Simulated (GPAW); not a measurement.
**Geometry or basis: what sets the conductance of a Pd chain with one Al atom in line**

How well does a Pd chain with one Al atom in line conduct once its atoms have relaxed, and how much do cheaper levels lose?

Program: GPAW 26.7.0. Level of theory: GPAW LCAO, PAW setups; relaxation of the junction within the symmetry of its start, lead ends held, in the first sound run; inputs show where later runs differ. Results are calculated unless marked as measured.

**1. Set-up**

The cell holds 17 atoms: 16 Pd and 1 Al. Cell: a = 9.000 Å, b = 9.000 Å, c = 42.294 Å, α = 90.0°, β = 90.0°, γ = 90.0°. Regions: left lead, 8 atoms (8 Pd); channel, 1 atom (1 Al); right lead, 8 atoms (8 Pd). Vacuum lies along a and b. The structure is stacked along c, and the current runs across the ab planes.

**2. Relaxing the atoms**

Transmission follows bond lengths closely, so the atoms between the held lead ends are relaxed first, within whatever symmetry the start has.

run.py reads:

```python
import json
from ase import Atoms
from ase.constraints import FixAtoms
from ase.optimize import BFGS
from gpaw import GPAW, FermiDirac

device = Atoms(
    ['Pd', 'Pd', 'Pd', 'Pd', 'Pd', 'Pd', 'Pd', 'Pd', 'Al', 'Pd', 'Pd', 'Pd', 'Pd', 'Pd', 'Pd', 'Pd', 'Pd'],
    positions=[
        [4.50000, 4.50000, 1.25000],
        [4.50000, 4.50000, 3.75000],
        [4.50000, 4.50000, 6.25000],
        [4.50000, 4.50000, 8.75000],
        [4.50000, 4.50000, 11.25000],
        [4.50000, 4.50000, 13.75000],
        [4.50000, 4.50000, 16.25000],
        [4.50000, 4.50000, 18.75000],
        [4.50000, 4.50000, 21.14690],
        [4.50000, 4.50000, 23.54380],
        [4.50000, 4.50000, 26.04380],
        [4.50000, 4.50000, 28.54380],
        [4.50000, 4.50000, 31.04380],
        [4.50000, 4.50000, 33.54380],
        [4.50000, 4.50000, 36.04380],
        [4.50000, 4.50000, 38.54380],
        [4.50000, 4.50000, 41.04380]],
    cell=[[9.0, 0.0, 0.0], [0.0, 9.0, 0.0], [0.0, 0.0, 42.2938]],
    pbc=True)

device.set_constraint(FixAtoms([0, 1, 2, 3, 4, 5, 6, 10, 11, 12, 13, 14, 15, 16]))
device.calc = GPAW(mode='lcao', basis='dzp', xc='PBE', h=0.18,
                   kpts={'size': (1, 1, 2), 'gamma': True},
                   symmetry={'tolerance': 1e-3, 'extra_ids': [1, 1, 1, 1, 1, 1, 1, 0, 0, 0, 1, 1, 1, 1, 1, 1, 1]},
                   occupations=FermiDirac(0.1), maxiter=250,
                   mixer=dict(beta=0.1, nmaxold=8, weight=100.0),
                   convergence=dict(density=0.0001), txt='relax.txt')
path = []
opt = BFGS(device, maxstep=0.15)
opt.attach(lambda: path.append((device.get_potential_energy(), device.positions.tolist(), device.get_forces().tolist())))
relaxed = bool(opt.run(fmax=0.05, steps=50))
json.dump(dict(relaxed=relaxed, path=path, positions=device.positions.tolist(), moments=device.get_magnetic_moments().tolist(),
               forces=device.get_forces(apply_constraint=False).tolist()), open('result.json', 'w'))
```

On the command line:

```bash
$ OMP_NUM_THREADS=1 OPENBLAS_NUM_THREADS=1 python run.py
```

What it wrote:

```text
Step          Energy          fmax
BFGS:    0      -16.225827        1.160948
BFGS:    1      -16.261509        0.985581
BFGS:    2      -16.351229        0.067956
BFGS:    3      -16.351546        0.000242
```

The job ended after 20 min (1 thread of Intel Xeon Platinum 8375C at 2.90GHz (Ice Lake), shared host; peak memory 2.3 GiB).

Relaxation path:

| step | energy less that of the first step (eV) | largest force (eV/Å) |
| --- | --- | --- |
| 1 | 0.0000 | 1.1609 |
| 2 | -0.0354 | 0.9856 |
| 3 | -0.1269 | 0.0680 |
| 4 | -0.1269 | 0.0002 |

The atoms that moved most (Å):

| atom | dx | dy | dz | length |
| --- | --- | --- | --- | --- |
| Pd8 | 0.000 | 0.000 | 0.104 | 0.104 |
| Pd10 | 0.000 | 0.000 | -0.104 | 0.104 |

The relaxation lowered the energy of the cell by 0.127 eV (energies extrapolated to zero smearing; the optimiser's log prints free energies). The largest force left on a free atom is 2.4e-4 eV/Å.

**3. GPAW, dzp**

The script solves lead and junction separately, takes H and S in the orbital basis, and joins semi-infinite leads through their self-energies; the dzp basis is the working standard.

This step: GPAW LCAO, PAW setups; Landauer transmission from Green's functions with principal layers (ASE), zero bias (GPAW 26.7.0).

run.py reads:

```python
import json
import numpy as np
from ase import Atoms
from ase.transport.calculators import TransportCalculator
from gpaw import GPAW, FermiDirac
from gpaw.lcao.tools import get_lcao_hamiltonian
from scipy.linalg import eigh

# The junction with lead layers at both ends, along the third cell vector
device = Atoms(
    ['Pd', 'Pd', 'Pd', 'Pd', 'Pd', 'Pd', 'Pd', 'Pd', 'Al', 'Pd', 'Pd', 'Pd', 'Pd', 'Pd', 'Pd', 'Pd', 'Pd'],
    positions=[
        [4.50000, 4.50000, 1.25000],
        [4.50000, 4.50000, 3.75000],
        [4.50000, 4.50000, 6.25000],
        [4.50000, 4.50000, 8.75000],
        [4.50000, 4.50000, 11.25000],
        [4.50000, 4.50000, 13.75000],
        [4.50000, 4.50000, 16.25000],
        [4.50000, 4.50000, 18.85378],
        [4.50000, 4.50000, 21.14690],
        [4.50000, 4.50000, 23.44002],
        [4.50000, 4.50000, 26.04380],
        [4.50000, 4.50000, 28.54380],
        [4.50000, 4.50000, 31.04380],
        [4.50000, 4.50000, 33.54380],
        [4.50000, 4.50000, 36.04380],
        [4.50000, 4.50000, 38.54380],
        [4.50000, 4.50000, 41.04380]],
    cell=[[9.0, 0.0, 0.0], [0.0, 9.0, 0.0], [0.0, 0.0, 42.2938]],
    pbc=True)

# One principal layer of the lead: the first 5 atoms of the device
lead = Atoms(
    ['Pd', 'Pd', 'Pd', 'Pd', 'Pd'],
    positions=[
        [4.50000, 4.50000, 1.25000],
        [4.50000, 4.50000, 3.75000],
        [4.50000, 4.50000, 6.25000],
        [4.50000, 4.50000, 8.75000],
        [4.50000, 4.50000, 11.25000]],
    cell=[[9.0, 0.0, 0.0], [0.0, 9.0, 0.0], [0.0, 0.0, 12.5]],
    pbc=True)

settings = dict(mode='lcao', basis='dzp', xc='PBE', h=0.2,
                occupations=FermiDirac(0.1), maxiter=250,
                mixer=dict(beta=0.1, nmaxold=8, weight=100.0),
                convergence=dict(density=0.0001))
energies = np.arange(-2, 2 + 1e-9, 0.025)
eta = 0.0001
n1, n2 = 1, 1
# k and -k transmit alike, so half of the mesh across the current serves
mesh = [(i, j) for i in range(n1) for j in range(n2) if (i, j) <= (-i % n1, -j % n2)]
weights = np.array([1 if (i, j) == (-i % n1, -j % n2) else 2 for i, j in mesh]) / (n1 * n2)

# [... helper functions left out ...]
fermi_lead = ground_state(lead, (1, 1, 9), 'lead.txt')
fermi_device = ground_state(device, (1, 1, 2), 'device.txt')
# [... loop over the mesh left out, but for ...]
        # Shift the lead onto the potential of the device's first layer
        shift = ((H[:, 0, 0] - H0[:, 0, 0]) / S0[0, 0]).real.mean()
# [...]
kT = 8.617333e-5 * 300
bias = [0.1, 0.2, 0.5, 1.0, 1.5, 2.0]
# [... integrals and printing left out ...]
```

What it wrote:

```text
basis functions: device 445, principal layer 135
Fermi level: lead -4.0202 eV, device -3.9284 eV; lead shifted by -0.0003 eV
largest coupling past the next layer 1.07e-04 eV, largest misfit of the first layer 0.074 eV
  E-E_F (eV)   T (one spin)  channels
    -2.000    1.6531e+00    3.0000
    -1.975    1.7046e+00    3.0000
    -1.950    1.7396e+00    3.0000
    -1.925    1.7597e+00    3.0000
    -1.900    1.7641e+00    3.0000
    -1.875    1.7622e+00    3.0000
    -1.850    1.7511e+00    3.0000
    -1.825    1.7341e+00    3.0000
    -1.800    1.7131e+00    3.0000
    -1.775    1.6896e+00    3.0000
    -1.750    1.6645e+00    3.0000
    -1.725    1.6387e+00    3.0000
    -1.700    1.6127e+00    3.0000
    -1.675    1.5870e+00    3.0000
    -1.650    1.5618e+00    3.0000
    -1.625    1.5373e+00    3.0000
[...]
1.825    7.9381e-01    1.0000
     1.850    7.9120e-01    1.0000
     1.875    7.8862e-01    1.0000
     1.900    7.8605e-01    1.0000
     1.925    7.8350e-01    1.0000
     1.950    7.8097e-01    1.0000
     1.975    7.7845e-01    1.0000
     2.000    7.7594e-01    1.0000
conductance at 300 K: 1.0743 G0 a cell; thermopower 1.901 uV/K
current from the zero-bias T(E) at 0.1 V: 8.3002 uA
current from the zero-bias T(E) at 0.2 V: 16.466 uA
current from the zero-bias T(E) at 0.5 V: 39.16 uA
current from the zero-bias T(E) at 1.0 V: 67.674 uA
current from the zero-bias T(E) at 1.5 V: 92.871 uA
current from the zero-bias T(E) at 2.0 V: 124.32 uA
```

The job ended after 7.2 min (1 thread; peak memory 1.7 GiB).

Numbers from this step:

```
conductance                                             : 1.074 G₀
largest coupling past the next principal layer          : 1.07e-4 eV
largest misfit of the first principal layer             : 0.07396 eV
shift that aligns the lead                              : -2.52e-4 eV
basis functions of the junction                         : 445
basis functions of a principal layer                    : 135
transmission at the Fermi level (one spin)              : 1.083
open channels of the lead at the Fermi level (one spin) : 4
```

One spin. Transmission, zone mean against energy, zero at the Fermi level:

energy (eV), transmission, zone mean and a bar from the least value:
```
   -2.000       1.65 ############################
   -1.900       1.76 ##############################
   -1.800       1.71 #############################
   -1.700       1.61 ###########################
   -1.600       1.51 #########################
   -1.500       1.43 ########################
   -1.400       1.36 ######################
   -1.300       1.29 #####################
   -1.200       1.21 ####################
   -1.100       1.10 #################
   -1.000       0.93 ##############
   -0.900       0.73 ##########
   -0.800       0.56 #######
   -0.700       0.42 #####
   -0.600       0.26 ##
   -0.500       0.18 
   -0.400       0.40 ####
   -0.300       0.66 #########
   -0.200       0.94 ##############
   -0.100       1.07 #################
   -0.050       1.09 #################
    0.000       1.08 #################
    0.100       1.02 ################
    0.200       0.99 ###############
    0.300       0.99 ###############
    0.400       1.00 ###############
    0.500       0.99 ###############
    0.600       0.98 ###############
    0.700       0.96 ###############
    0.800       0.94 ##############
    0.900       0.92 ##############
    1.000       0.91 ##############
    1.100       0.89 #############
    1.200       0.87 #############
    1.300       0.86 #############
    1.400       0.84 #############
    1.500       0.83 ############
    1.600       0.82 ############
    1.700       0.81 ############
    1.800       0.80 ############
    1.900       0.79 ###########
    2.000       0.78 ###########
```

Crossings of the lead's bands, unfolded to its shortest repeat. Open channels, zone mean against energy, zero at the Fermi level:

| energy (eV) | open channels, zone mean |
| --- | --- |
| -2.000 | 3 |
| -1.900 | 3 |
| -1.800 | 3 |
| -1.700 | 3 |
| -1.600 | 3 |
| -1.500 | 3 |
| -1.400 | 3 |
| -1.300 | 3 |
| -1.200 | 3 |
| -1.100 | 3 |
| -1.000 | 5 |
| -0.900 | 5 |
| -0.800 | 5 |
| -0.700 | 5 |
| -0.600 | 5 |
| -0.500 | 5 |
| -0.400 | 4 |
| -0.300 | 4 |
| -0.200 | 4 |
| -0.100 | 4 |
| 0.000 | 4 |
| 0.100 | 4 |
| 0.200 | 1 |
| 0.300 | 1 |
| 0.400 | 1 |
| 0.500 | 1 |
| 0.600 | 1 |
| 0.700 | 1 |
| 0.800 | 1 |
| 0.900 | 1 |
| 1.000 | 1 |
| 1.100 | 1 |
| 1.200 | 1 |
| 1.300 | 1 |
| 1.400 | 1 |
| 1.500 | 1 |
| 1.600 | 1 |
| 1.700 | 1 |
| 1.800 | 1 |
| 1.900 | 1 |
| 2.000 | 1 |

Not self-consistent under bias; the bias window is split evenly. Current through one cell, from the zero-bias transmission against bias:

| bias (V) | current through one cell, from the zero-bias transmission (μA) |
| --- | --- |
| 0.100 | 8.30 |
| 0.200 | 16.5 |
| 0.500 | 39.2 |
| 1.000 | 67.7 |
| 1.500 | 92.9 |
| 2.000 | 124 |

Table of transmission of the three most open eigenchannels by energy, zero at the Fermi level:

| energy (eV) | channel 1 | channel 2 | channel 3 |
| --- | --- | --- | --- |
| -2.000 | 0.928 | 0.363 | 0.363 |
| -1.900 | 0.933 | 0.416 | 0.416 |
| -1.800 | 0.941 | 0.386 | 0.386 |
| -1.700 | 0.953 | 0.330 | 0.330 |
| -1.600 | 0.968 | 0.273 | 0.273 |
| -1.500 | 0.983 | 0.223 | 0.223 |
| -1.400 | 0.996 | 0.182 | 0.182 |
| -1.300 | 0.997 | 0.148 | 0.148 |
| -1.200 | 0.971 | 0.121 | 0.121 |
| -1.100 | 0.900 | 0.0977 | 0.0977 |
| -1.000 | 0.769 | 0.0809 | 0.0809 |
| -0.900 | 0.592 | 0.0679 | 0.0679 |
| -0.800 | 0.409 | 0.0588 | 0.0588 |
| -0.700 | 0.257 | 0.0531 | 0.0531 |
| -0.600 | 0.151 | 0.0502 | 0.0502 |
| -0.500 | 0.0777 | 0.0500 | 0.0500 |
| -0.400 | 0.295 | 0.0526 | 0.0526 |
| -0.300 | 0.541 | 0.0581 | 0.0581 |
| -0.200 | 0.806 | 0.0650 | 0.0650 |
| -0.100 | 0.939 | 0.0665 | 0.0665 |
| 0.000 | 0.980 | 0.0499 | 0.0499 |
| 0.100 | 0.993 | 0.0112 | 0.0112 |
| 0.200 | 0.987 | 8.9e-7 | 2.4e-12 |
| 0.300 | 0.994 | 9.0e-7 | 0 |
| 0.400 | 0.997 | 9.1e-7 | 0 |
| 0.500 | 0.992 | 9.2e-7 | 0 |
| 0.600 | 0.980 | 9.3e-7 | 0 |
| 0.700 | 0.963 | 9.5e-7 | 0 |
| 0.800 | 0.944 | 9.6e-7 | 0 |
| 0.900 | 0.924 | 9.7e-7 | 0 |
| 1.000 | 0.905 | 9.8e-7 | 0 |
| 1.100 | 0.888 | 9.9e-7 | 0 |
| 1.200 | 0.871 | 1.0e-6 | 0 |
| 1.300 | 0.857 | 1.0e-6 | 0 |
| 1.400 | 0.843 | 1.0e-6 | 0 |
| 1.500 | 0.830 | 1.0e-6 | 0 |
| 1.600 | 0.818 | 1.0e-6 | 0 |
| 1.700 | 0.807 | 1.1e-6 | 0 |
| 1.800 | 0.796 | 1.1e-6 | 0 |
| 1.900 | 0.786 | 1.1e-6 | 0 |
| 2.000 | 0.776 | 1.1e-6 | 0 |

Couplings past the next layer reach 1.1e-4 eV, small enough to drop; the matrix elements of the cell's first layer differ from the bulk lead's by up to 0.074 eV. That layer keeps its own values in the calculation, and only beyond it is the lead taken as perfect. The Fermi levels of lead and junction count from different zeros of potential, one for each periodic cell; with both set to zero, the small remaining shift is what aligns them. By hand: G = 1.074 × 77.48 μS = 83.2 μS, a resistance of 12.0 kΩ; at 0.1 V a linear junction would pass 8.32 μA, and the integral over the bias window gives 8.30 μA.

**4. GPAW, szp: basis = "szp(dzp)"**

One radial function a shell plus polarisation makes the matrices smaller; the question is what that costs.

Edit run.py of step 3 so:

```diff
@@ -44,3 +44,3 @@
 
-settings = dict(mode='lcao', basis='dzp', xc='PBE', h=0.2,
+settings = dict(mode='lcao', basis='szp(dzp)', xc='PBE', h=0.2,
                 occupations=FermiDirac(0.1), maxiter=250,
```

What it wrote:

```text
basis functions: device 249, principal layer 75
Fermi level: lead -4.1832 eV, device -4.0796 eV; lead shifted by -0.0000 eV
largest coupling past the next layer 1.09e-04 eV, largest misfit of the first layer 0.060 eV
  E-E_F (eV)   T (one spin)  [channel counts left out]
    -2.000    1.8066e+00
    -1.975    1.7239e+00
    -1.950    1.6465e+00
    -1.925    1.5769e+00
    -1.900    1.5157e+00
    -1.875    1.4631e+00
    -1.850    1.4182e+00
    -1.825    1.3803e+00
    -1.800    1.3484e+00
    -1.775    1.3216e+00
    -1.750    1.2991e+00
    -1.725    1.2803e+00
    -1.700    1.2644e+00
    -1.675    1.2511e+00
    -1.650    1.2397e+00
    -1.625    1.2299e+00
[...]
1.825    7.5854e-01
     1.850    7.5637e-01
     1.875    7.5421e-01
     1.900    7.5208e-01
     1.925    7.4995e-01
     1.950    7.4784e-01
     1.975    7.4574e-01
     2.000    7.4366e-01
conductance at 300 K: 1.0334 G0 a cell; thermopower 3.346 uV/K
current from the zero-bias T(E) at 0.1 V: 7.9962 uA
current from the zero-bias T(E) at 0.2 V: 15.921 uA
current from the zero-bias T(E) at 0.5 V: 36.908 uA
current from the zero-bias T(E) at 1.0 V: 58.724 uA
current from the zero-bias T(E) at 1.5 V: 79.889 uA
current from the zero-bias T(E) at 2.0 V: 105.11 uA
```

It took 4.7 min on 1 thread; peak memory 1.6 GiB.

This step gave:

```yaml
conductance: 1.033 G₀
largest_coupling_past_the_next_principal_layer: 1.09e-4 eV
largest_misfit_of_the_first_principal_layer: 0.06043 eV
shift_that_aligns_the_lead: -3.47e-5 eV
basis_functions_of_the_junction: 249
basis_functions_of_a_principal_layer: 75
transmission_at_the_fermi_level_one_spin: 1.039
```

One spin. Transmission, zone mean against energy, zero at the Fermi level:

| energy (eV) | transmission, zone mean |
| --- | --- |
| -2.000 | 1.81 |
| -1.800 | 1.35 |
| -1.600 | 1.22 |
| -1.400 | 1.15 |
| -1.200 | 0.949 |
| -1.000 | 0.774 |
| -0.975 | 0.856 |
| -0.800 | 0.269 |
| -0.600 | 0.132 |
| -0.400 | 0.0931 |
| -0.200 | 0.813 |
| -0.075 | 1.07 |
| 0.000 | 1.04 |
| 0.200 | 0.992 |
| 0.400 | 0.980 |
| 0.600 | 0.947 |
| 0.800 | 0.902 |
| 1.000 | 0.861 |
| 1.200 | 0.827 |
| 1.400 | 0.801 |
| 1.600 | 0.779 |
| 1.800 | 0.761 |
| 2.000 | 0.744 |

Not self-consistent under bias; the bias window is split evenly. Current through one cell, from the zero-bias transmission against bias:

| bias (V) | current through one cell, from the zero-bias transmission (μA) |
| --- | --- |
| 0.100 | 8.00 |
| 0.200 | 15.9 |
| 0.500 | 36.9 |
| 1.000 | 58.7 |
| 1.500 | 79.9 |
| 2.000 | 105 |

Transmission of the three most open eigenchannels against energy, zero at the Fermi level:

| energy (eV) | channel 1 | channel 2 | channel 3 |
| --- | --- | --- | --- |
| -2.000 | 0.877 | 0.465 | 0.465 |
| -1.900 | 0.897 | 0.309 | 0.309 |
| -1.800 | 0.922 | 0.213 | 0.213 |
| -1.700 | 0.949 | 0.158 | 0.158 |
| -1.600 | 0.976 | 0.122 | 0.122 |
| -1.500 | 0.996 | 0.0981 | 0.0981 |
| -1.400 | 0.993 | 0.0799 | 0.0799 |
| -1.300 | 0.948 | 0.0657 | 0.0657 |
| -1.200 | 0.840 | 0.0545 | 0.0545 |
| -1.100 | 0.676 | 0.0458 | 0.0458 |
| -1.000 | 0.490 | 0.112 | 0.0940 |
| -0.900 | 0.325 | 0.0345 | 0.0345 |
| -0.800 | 0.203 | 0.0313 | 0.0313 |
| -0.700 | 0.123 | 0.0297 | 0.0297 |
| -0.600 | 0.0728 | 0.0294 | 0.0294 |
| -0.500 | 0.0426 | 0.0309 | 0.0309 |
| -0.400 | 0.0343 | 0.0343 | 0.0245 |
| -0.300 | 0.0401 | 0.0401 | 0.0133 |
| -0.200 | 0.718 | 0.0465 | 0.0465 |
| -0.100 | 0.972 | 0.0458 | 0.0458 |
| 0.000 | 0.994 | 0.0218 | 0.0218 |
| 0.100 | 0.992 | 5.6e-8 | 1.0e-11 |
| 0.200 | 0.992 | 5.7e-8 | 0 |
| 0.300 | 0.988 | 5.7e-8 | 0 |
| 0.400 | 0.980 | 5.8e-8 | 0 |
| 0.500 | 0.967 | 5.9e-8 | 0 |
| 0.600 | 0.947 | 6.0e-8 | 0 |
| 0.700 | 0.925 | 6.1e-8 | 0 |
| 0.800 | 0.902 | 6.2e-8 | 0 |
| 0.900 | 0.881 | 6.3e-8 | 0 |
| 1.000 | 0.861 | 6.4e-8 | 0 |
| 1.100 | 0.843 | 6.5e-8 | 0 |
| 1.200 | 0.827 | 6.6e-8 | 0 |
| 1.300 | 0.813 | 6.7e-8 | 0 |
| 1.400 | 0.801 | 6.8e-8 | 0 |
| 1.500 | 0.790 | 6.9e-8 | 0 |
| 1.600 | 0.779 | 7.0e-8 | 0 |
| 1.700 | 0.770 | 7.1e-8 | 0 |
| 1.800 | 0.761 | 7.2e-8 | 0 |
| 1.900 | 0.752 | 7.3e-8 | 0 |
| 2.000 | 0.744 | 7.5e-8 | 0 |

The conductance, 1.03 G₀, lies 3.8 % below that of the dzp run.

**5. Minimal basis**

The minimal basis is the cheapest rung: no second zeta and no polarisation.

Edit run.py of step 4 so:

```diff
@@ -44,3 +44,3 @@
 
-settings = dict(mode='lcao', basis='szp(dzp)', xc='PBE', h=0.2,
+settings = dict(mode='lcao', basis='sz(dzp)', xc='PBE', h=0.2,
                 occupations=FermiDirac(0.1), maxiter=250,
```

What it wrote:

```text
basis functions: device 196, principal layer 60
Fermi level: lead -4.1979 eV, device -4.0944 eV; lead shifted by 0.0004 eV
largest coupling past the next layer 1.09e-04 eV, largest misfit of the first layer 0.061 eV
  E-E_F (eV)   T (one spin)  channels
    -2.000    2.1881e+00    3.0000
    -1.975    2.1404e+00    3.0000
    -1.950    2.0819e+00    3.0000
[...]
1.975    6.9428e-01    1.0000
     2.000    6.9350e-01    1.0000
conductance at 300 K: 1.0688 G0 a cell; thermopower 6.379 uV/K
current from the zero-bias T(E) at 0.1 V: 8.2715 uA
current from the zero-bias T(E) at 0.2 V: 16.496 uA
current from the zero-bias T(E) at 0.5 V: 39.343 uA
current from the zero-bias T(E) at 1.0 V: 63.572 uA
current from the zero-bias T(E) at 1.5 V: 85.7 uA
current from the zero-bias T(E) at 2.0 V: 111.88 uA
```

Run time: 3.3 min. Hardware: 1 thread; peak memory 1.6 GiB.

This step gave:

```
conductance                                 : 1.069 G₀
largest misfit of the first principal layer : 0.06133 eV
shift that aligns the lead                  : 4.28e-4 eV
basis functions of the junction             : 196
basis functions of a principal layer        : 60
transmission at the Fermi level (one spin)  : 1.076
```

The conductance, 1.07 G₀, lies 0.5 % below that of the dzp run.

(Part 1 of 2 ends here.)

[Logs are printed without paths, hosts, clocks, repeated set-up lines and the standing remarks that a program may print on its own settings, such as how far it seeks lower states.]

[Hosts, paths, dates, database ids (printed as entryN), source tags and the programs' standing remarks are cut or masked in the printed files.]
